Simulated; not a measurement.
Records of electronic-structure calculations.

```json
{"subject": "4-layer 1T-SnS2 (AA) in a perpendicular field", "lattice_ang": [[3.6682, 0.0, 0.0], [-1.8341, 3.1768, 0.0], [0.0, 0.0, 38.402]], "atoms": [["S", 0.6667, 0.3333, 0.2344], ["Sn", 1.0, 1.0, 0.273], ["S", 0.3333, 0.6667, 0.3115], ["S", 0.6667, 0.3333, 0.3858], ["Sn", 1.0, 1.0, 0.4243], ["S", 0.3333, 0.6667, 0.4628], ["S", 0.6667, 0.3333, 0.5372], ["Sn", 0.0, 0.0, 0.5757], ["S", 0.3333, 0.6667, 0.6142], ["S", 0.6667, 0.3333, 0.6885], ["Sn", 0.0, 1.0, 0.727], ["S", 0.3333, 0.6667, 0.7656]], "method": "plane-wave DFT, PBE-D3(BJ), built-in PAW (set soft_1); PAW set soft_1 (and 1 further level or step)", "program": "unnamed code", "settings_of_one_run": "cutoff 420 eV, 18×18×1 k-mesh, smearing width 0.02585 eV, 4 layers, stack 4-layer 1T-SnS2 (AA), PAW set soft 1", "cost": "6 runs, 5.8 min in all on 4 threads of Intel Xeon Platinum 8559C (Emerald Rapids), shared host (the runs of this entry)", "notes": "The program’s warnings: xc potential rough in thin density. Semilocal functionals give gaps that are too small, and excitons are not included. Spin-orbit coupling is left out, which matters for the bands of elements this heavy.", "results": {"gap_without_field": "1.39 eV", "ionisation_energy_upper_face": "6.62 eV", "electron_affinity_upper_face": "5.23 eV", "equivalent_conductor_thickness_atoms_held": "19.6 Å"}}
```

[Logs are printed without paths, hosts, clocks, repeated set-up lines and the standing remarks that a program may print on its own settings, such as how far it seeks lower states.]

[Hosts, paths, dates, database ids (printed as entryN), source tags and the programs' standing remarks are cut or masked in the printed files.]

[Maps of the electrostatic potential energy from the program leave out the sawtooth potential of an applied field or a dipole correction, so their vacuum need not be flat; planar profiles and work functions include it.]
